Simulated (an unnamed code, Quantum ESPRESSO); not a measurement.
# Hf2CS2 MXene, 1 layer: biaxial strain by an ASE script, part 2 of 2

Aim: band edges, gap and stiffness of Hf2CS2 MXene, 1 layer under biaxial strain.

Quantum ESPRESSO 7.5; plane-wave DFT, PBE, GBRV ultrasoft pseudopotentials; geometry by the unnamed code with PAW datasets.

So far: The structure; Relaxation with the unnamed code.

## 3. The script

Under ESM bc1 levels count from the vacuum, or from the mean of the two vacuum levels where the sheet has a dipole, so band edges at unlike strains can be compared.

Level of this step: plane-wave DFT, PBE, GBRV ultrasoft pseudopotentials (Quantum ESPRESSO 7.5).

The input, run.py:

```python
import json
import numpy as np
from ase import Atoms
from ase.calculators.espresso import Espresso, EspressoProfile

profile = EspressoProfile(command='mpirun -n 2 pw.x -nk 2', pseudo_dir='../pseudo')
pseudopotentials = {'C': 'c_pbe_v1.2.uspp.F.UPF', 'Hf': 'hf_pbe_v1.uspp.F.UPF', 'S': 's_pbe_v1.4.uspp.F.UPF'}
system = {'ecutwfc': 40, 'ecutrho': 200, 'occupations': 'smearing', 'smearing': 'fd', 'degauss': 0.002}


def calculator(name, kpts, **extra):
    data = dict(control=dict(tprnfor=True, verbosity='high', disk_io='none'),
                system=system | extra,
                electrons=dict(conv_thr=1e-09, mixing_beta=0.4, mixing_mode='plain',
                               electron_maxstep=100))
    return Espresso(profile=profile, directory=name, pseudopotentials=pseudopotentials, kpts=kpts, input_data=data)


def centre(atoms):
    z = atoms.positions[:, 2]
    atoms.positions[:, 2] -= (z.max() + z.min()) / 2  # ESM wants the slab about z = 0
    return atoms

sheet = Atoms(
    ['S', 'Hf', 'C', 'Hf', 'S'],
    scaled_positions=[
        [0.3333333333, 0.6666666667, 0.3643491436],
        [0.6666666667, 0.3333333333, 0.4376237527],
        [0.0000000000, 0.0000000000, 0.5000000005],
        [0.3333333333, 0.6666666667, 0.5623762469],
        [0.6666666667, 0.3333333333, 0.6356508563]],
    cell=[
        [3.437250410184, 0.000000000000, 0.000000000000],
        [-1.718625205092, 2.976746174388, 0.000000000000],
        [0.000000000000, 0.000000000000, 21.220298530500]],
    pbc=True)

rows = []
for strain in [-0.03, -0.015, 0.0, 0.015, 0.03]:
    atoms = sheet.copy()
    atoms.set_cell(sheet.cell.array * [[1 + strain], [1 + strain], [1]], scale_atoms=True)
    atoms = centre(atoms)
    atoms.calc = calculator(f's{strain:+.3f}', (12, 12, 1), assume_isolated='esm', esm_bc='bc1', nbnd=24)
    energy = atoms.get_potential_energy()
    levels = np.array([atoms.calc.get_eigenvalues(kpt=i) for i in range(len(atoms.calc.get_ibz_k_points()))])
    top, bottom = levels[:, 19].max(), levels[:, 20].min()
    direct = (levels[:, 20] - levels[:, 19]).min()
    rows.append([strain, energy, top, bottom, direct])
    print(f'strain {strain:+.3f}: E = {energy:.5f} eV, valence top {top:.3f}, conduction bottom {bottom:.3f}, '
          f'gap {bottom - top:.3f}, least direct gap {direct:.3f} eV')

x, energy, top, bottom, direct = np.array(rows).T
area = np.linalg.norm(np.cross(*sheet.cell[:2]))
stiffness = np.polyfit(x, energy, 2)[0] / area * 16.0218  # C11 + C12, heights clamped
print(f'valence and conduction edges move by {np.polyfit(x, top, 1)[0]:.2f} and {np.polyfit(x, bottom, 1)[0]:.2f} eV per unit biaxial strain')
print(f'C11 + C12 with clamped heights: {stiffness:.1f} N/m')
json.dump(dict(rows=rows, stiffness=stiffness), open('result.json', 'w'))
```

Run with:

```sh
OMP_NUM_THREADS=1 python run.py
```

What it wrote:

```text
strain -0.030: E = -5143.68831 eV, valence top -5.500, conduction bottom -6.388, gap -0.888, least direct gap 0.227 eV
strain -0.015: E = -5143.82850 eV, valence top -5.632, conduction bottom -6.365, gap -0.733, least direct gap 0.368 eV
strain +0.000: E = -5143.87581 eV, valence top -5.759, conduction bottom -6.347, gap -0.588, least direct gap 0.500 eV
strain +0.015: E = -5143.83659 eV, valence top -5.869, conduction bottom -6.328, gap -0.459, least direct gap 0.618 eV
strain +0.030: E = -5143.72297 eV, valence top -5.961, conduction bottom -6.312, gap -0.351, least direct gap 0.719 eV
valence and conduction edges move by -7.73 and 1.26 eV per unit biaxial strain
C11 + C12 with clamped heights: 295.4 N/m
```

The input that ASE wrote for the first run, and its log:

```
&CONTROL
   verbosity        = 'high'
   tprnfor          = .true.
   disk_io          = 'none'
   pseudo_dir       = '../pseudo'
/
&SYSTEM
   nbnd             = 24
   ecutwfc          = 40
   ecutrho          = 200
   occupations      = 'smearing'
   degauss          = 0.002
   smearing         = 'fd'
   assume_isolated  = 'esm'
   esm_bc           = 'bc1'
   ntyp             = 3
   nat              = 5
   ibrav            = 0
/
&ELECTRONS
   electron_maxstep = 100
   conv_thr         = 1e-09
   mixing_mode      = 'plain'
   mixing_beta      = 0.4
/
&IONS
/
&CELL
/
&FCP
/
&RISM
/
ATOMIC_SPECIES
S 32.06 s_pbe_v1.4.uspp.F.UPF
Hf 178.49 hf_pbe_v1.uspp.F.UPF
C 12.011 c_pbe_v1.2.uspp.F.UPF

K_POINTS automatic
12 12 1  0 0 0

CELL_PARAMETERS angstrom
3.33413289787848 0.00000000000000 0.00000000000000
-1.66706644893924 2.88744378915636 0.00000000000000
0.00000000000000 0.00000000000000 21.22029853050000

ATOMIC_POSITIONS angstrom
S -0.0000000002 1.9249625262 -2.8785516677  
Hf 1.6670664491 0.9624812630 -1.3236425879  
C 0.0000000000 0.0000000000 0.0000000117  
Hf -0.0000000002 1.9249625262 1.3236425815  
S 1.6670664491 0.9624812630 2.8785516677
```

```text
Program PWSCF v.7.5 starts
[citation notice left out]

     Parallel version (MPI & OpenMP), running on       2 processor cores
     Number of MPI processes:                 2
     Threads/MPI process:                     1

     MPI processes distributed on     1 nodes
[... 1 line left out ...]

Warning: card &CELL ignored
Warning: card &FCP ignored
Warning: card &RISM ignored

     Current dimensions of program PWSCF are:
     Max number of different atomic species (ntypx) = 10
     Max number of k-points (npk) =  40000
     Max angular momentum in pseudopotentials (lmaxx) =  4
     Message from routine setup:
     using ibrav=0 with symmetry is DISCOURAGED, use correct ibrav instead

     K-points division:     npool     =       2
     Subspace diagonalization in iterative solution of the eigenvalue problem:
     a serial algorithm will be used

     G-vector sticks info
     --------------------
     sticks:   dense  smooth     PW     G-vecs:    dense   smooth      PW
     Sum         547     433    127                65851    47153    7823

     Using Slab Decomposition

     bravais-lattice index     =            0
     lattice parameter (alat)  =       6.3006  a.u.
     unit-cell volume          =    1378.6199 (a.u.)^3
     number of atoms/cell      =            5
     number of atomic types    =            3
     number of electrons       =        40.00
     number of Kohn-Sham states=           24
     kinetic-energy cutoff     =      40.0000  Ry
     charge density cutoff     =     200.0000  Ry
     scf convergence threshold =      1.0E-09
     mixing beta               =       0.4000
     number of iterations used =            8  plain     mixing
     Exchange-correlation= SLA  PW   PBE  PBE
                           (   1   4   3   4   0   0   0)

     Effective Screening Medium Method
     =================================
     Boundary Conditions: Vacuum-Slab-Vacuum
     total charge in unit cell        =   0.0000
     grid points for fit at edges     =        4

[... 10 lines left out ...]
     PseudoPot. # 1 for S  read from file:
     ../pseudo/s_pbe_v1.4.uspp.F.UPF
     Pseudo is Ultrasoft + core correction, Zval =  6.0
     Generated by new atomic code, or converted to UPF format
     Using radial grid of  907 points,  6 beta functions with:
                l(1) =   0
                l(2) =   0
                l(3) =   1
                l(4) =   1
                l(5) =   2
                l(6) =   2
     Q(r) pseudized with  8 coefficients,  rinner =    1.300   1.300   1.300
                                                       1.300   1.300

     PseudoPot. # 2 for Hf read from file:
     ../pseudo/hf_pbe_v1.uspp.F.UPF
     Pseudo is Ultrasoft + core correction, Zval = 12.0
     Generated by new atomic code, or converted to UPF format
     Using radial grid of  921 points,  8 beta functions with:
                l(1) =   0
                l(2) =   0
[... 761 lines left out ...]

     negative rho (up, down):  2.232E-01 0.000E+00

     Forces acting on atoms (cartesian axes, Ry/au):

     atom    1 type  1   force =     0.00000000    0.00000000   -0.02601885
     atom    2 type  2   force =    -0.00000000   -0.00000000    0.01208422
     atom    3 type  3   force =     0.00000000    0.00000000    0.00000000
     atom    4 type  2   force =     0.00000000    0.00000000   -0.01208422
     atom    5 type  1   force =     0.00000000    0.00000000    0.02601885
     The non-local contrib.  to forces
     atom    1 type  1   force =    -0.00000000   -0.00000000    0.09594546
     atom    2 type  2   force =    -0.00000000   -0.00000000    0.01382638
     atom    3 type  3   force =     0.00000000   -0.00000000    0.00000000
     atom    4 type  2   force =    -0.00000000    0.00000000   -0.01382638
     atom    5 type  1   force =     0.00000000    0.00000000   -0.09594546
     The ionic contribution  to forces
     atom    1 type  1   force =     0.00000000   -0.00000000  -72.20101213
     atom    2 type  2   force =    -0.00000000    0.00000000  -69.61244167
     atom    3 type  3   force =    -0.00000000    0.00000000    0.00000014
     atom    4 type  2   force =     0.00000000   -0.00000000   69.61244150
     atom    5 type  1   force =    -0.00000000    0.00000000   72.20101215
     The local contribution  to forces
     atom    1 type  1   force =     0.00000000   -0.00000000   72.08311538
     atom    2 type  2   force =    -0.00000001    0.00000000   69.61302690
     atom    3 type  3   force =    -0.00000000   -0.00000000   -0.00000104
     atom    4 type  2   force =     0.00000001   -0.00000001  -69.61303058
     atom    5 type  1   force =    -0.00000000    0.00000000  -72.08311757
     The core correction contribution to forces
     atom    1 type  1   force =    -0.00000000    0.00000000   -0.00403149
     atom    2 type  2   force =     0.00000000   -0.00000000   -0.00228978
     atom    3 type  3   force =     0.00000000   -0.00000000    0.00000000
     atom    4 type  2   force =    -0.00000000    0.00000000    0.00228973
     atom    5 type  1   force =     0.00000000   -0.00000000    0.00403149
     The Hubbard contrib.    to forces
     atom    1 type  1   force =     0.00000000    0.00000000    0.00000000
     atom    2 type  2   force =     0.00000000    0.00000000    0.00000000
     atom    3 type  3   force =     0.00000000    0.00000000    0.00000000
     atom    4 type  2   force =     0.00000000    0.00000000    0.00000000
     atom    5 type  1   force =     0.00000000    0.00000000    0.00000000
     The SCF correction term to forces
     atom    1 type  1   force =     0.00000000   -0.00000000   -0.00003715
     atom    2 type  2   force =     0.00000000   -0.00000000   -0.00003956
     atom    3 type  3   force =    -0.00000000    0.00000000    0.00000000
     atom    4 type  2   force =     0.00000000   -0.00000000    0.00003956
     atom    5 type  1   force =    -0.00000000   -0.00000000    0.00003715

     Total force =     0.040571     Total SCF correction =     0.000077
     Message from routine punch:
     Nothing written, as per user request (disk_io='none')

[... 1 line left out ...]

[... 1 line left out ...]

[... 1 line left out ...]

[... 3 lines left out ...]

[... 1 line left out ...]

[... 2 lines left out ...]

[... 1 line left out ...]

[... 1 line left out ...]

=------------------------------------------------------------------------------=
   JOB DONE.
=------------------------------------------------------------------------------=
```

Numbers from this step:

- biaxial stiffness: 295.4 N/m

Table of band edge from the vacuum level by biaxial strain:

| biaxial strain (%) | valence top (eV) | conduction bottom (eV) |
| --- | --- | --- |
| -3.00 | -5.50 | -6.39 |
| -1.50 | -5.63 | -6.36 |
| 0.00 | -5.76 | -6.35 |
| 1.50 | -5.87 | -6.33 |
| 3.00 | -5.96 | -6.31 |

The gap by biaxial strain:

| biaxial strain (%) | on the mesh (eV) | least direct (eV) |
| --- | --- | --- |
| -3.00 | -0.888 | 0.227 |
| -1.50 | -0.733 | 0.368 |
| 0.00 | -0.588 | 0.500 |
| 1.50 | -0.460 | 0.618 |
| 3.00 | -0.351 | 0.719 |

The energy over the lowest by biaxial strain:

| biaxial strain (%) | energy over the lowest (meV) |
| --- | --- |
| -3.00 | 187 |
| -1.50 | 47.3 |
| 0.00 | 0 |
| 1.50 | 39.2 |
| 3.00 | 153 |

## 4. The script: PBEsol, GBRV ultrasoft

Level of this step: plane-wave DFT, PBEsol, GBRV ultrasoft pseudopotentials (Quantum ESPRESSO 7.5).

run.py is the input of step 3 with these lines changed:

```diff
@@ -6,3 +6,3 @@
 profile = EspressoProfile(command='mpirun -n 2 pw.x -nk 2', pseudo_dir='../pseudo')
-pseudopotentials = {'C': 'c_pbe_v1.2.uspp.F.UPF', 'Hf': 'hf_pbe_v1.uspp.F.UPF', 'S': 's_pbe_v1.4.uspp.F.UPF'}
+pseudopotentials = {'C': 'c_pbesol_v1.2.uspp.F.UPF', 'Hf': 'hf_pbesol_v1.uspp.F.UPF', 'S': 's_pbesol_v1.4.uspp.F.UPF'}
 system = {'ecutwfc': 40, 'ecutrho': 200, 'occupations': 'smearing', 'smearing': 'fd', 'degauss': 0.002}
```

Run with:

```sh
OMP_NUM_THREADS=1 python run.py
```

What it wrote:

```text
strain -0.030: E = -5129.74627 eV, valence top -5.500, conduction bottom -6.452, gap -0.952, least direct gap 0.174 eV
strain -0.015: E = -5129.80323 eV, valence top -5.632, conduction bottom -6.428, gap -0.796, least direct gap 0.315 eV
strain +0.000: E = -5129.77085 eV, valence top -5.757, conduction bottom -6.409, gap -0.652, least direct gap 0.447 eV
strain +0.015: E = -5129.65569 eV, valence top -5.870, conduction bottom -6.391, gap -0.521, least direct gap 0.567 eV
strain +0.030: E = -5129.46798 eV, valence top -5.966, conduction bottom -6.374, gap -0.407, least direct gap 0.672 eV
valence and conduction edges move by -7.80 and 1.30 eV per unit biaxial strain
C11 + C12 with clamped heights: 284.4 N/m
```

Numbers from this step:

- biaxial stiffness: 284.4 N/m

The band edge from the vacuum level by biaxial strain:

| biaxial strain (%) | valence top (eV) | conduction bottom (eV) |
| --- | --- | --- |
| -3.00 | -5.50 | -6.45 |
| -1.50 | -5.63 | -6.43 |
| 0.00 | -5.76 | -6.41 |
| 1.50 | -5.87 | -6.39 |
| 3.00 | -5.97 | -6.37 |

Table of gap by biaxial strain:

| biaxial strain (%) | on the mesh (eV) | least direct (eV) |
| --- | --- | --- |
| -3.00 | -0.952 | 0.174 |
| -1.50 | -0.796 | 0.315 |
| 0.00 | -0.652 | 0.447 |
| 1.50 | -0.520 | 0.567 |
| 3.00 | -0.407 | 0.672 |

Table of energy over the lowest by biaxial strain:

| biaxial strain (%) | energy over the lowest (meV) |
| --- | --- |
| -3.00 | 57.0 |
| -1.50 | 0 |
| 0.00 | 32.4 |
| 1.50 | 148 |
| 3.00 | 335 |

## 5. Worked from the printed numbers

Under equal strain ε in the plane, E = A (C11 + C12) ε². From the points at ±1.5 %: d²E/dε² = (47.31 + 39.22 − 2 × 0.00) meV / 0.015² = 385 eV, and 385/(2 × 10.232 Å²) × 16.02 = 301 N/m.

## 6. Outcome

```
C11 + C12, heights clamped, PBE, GBRV ultrasoft    : 295 N/m
C11 + C12, heights clamped, PBEsol, GBRV ultrasoft : 284 N/m
```

In words: The sheet's biaxial stiffness comes to 295 N/m (PBE, GBRV ultrasoft). The bands overlap at every strain: the sheet is a metal, and edges by band count are no gaps. Heights are clamped under strain, which makes a sheet with several atomic planes too stiff. Zero strain is the PBE cell; under PBEsol the energy is lowest near -1.3 %, so its stiffness is taken away from its own minimum. Semilocal gaps are too small. Spin-orbit coupling is left out; depending on the atoms that carry the levels of interest, it can split and shift them by tenths of an eV to an eV or more.

[Logs are printed without paths, hosts, clocks, repeated set-up lines and the standing remarks that a program may print on its own settings, such as how far it seeks lower states.]

[Hosts, paths, dates, database ids (printed as entryN), source tags and the programs' standing remarks are cut or masked in the printed files.]

[Maps of the electrostatic potential energy from the unnamed code leave out the sawtooth potential of an applied field or a dipole correction, so their vacuum need not be flat; planar profiles and work functions include it.]
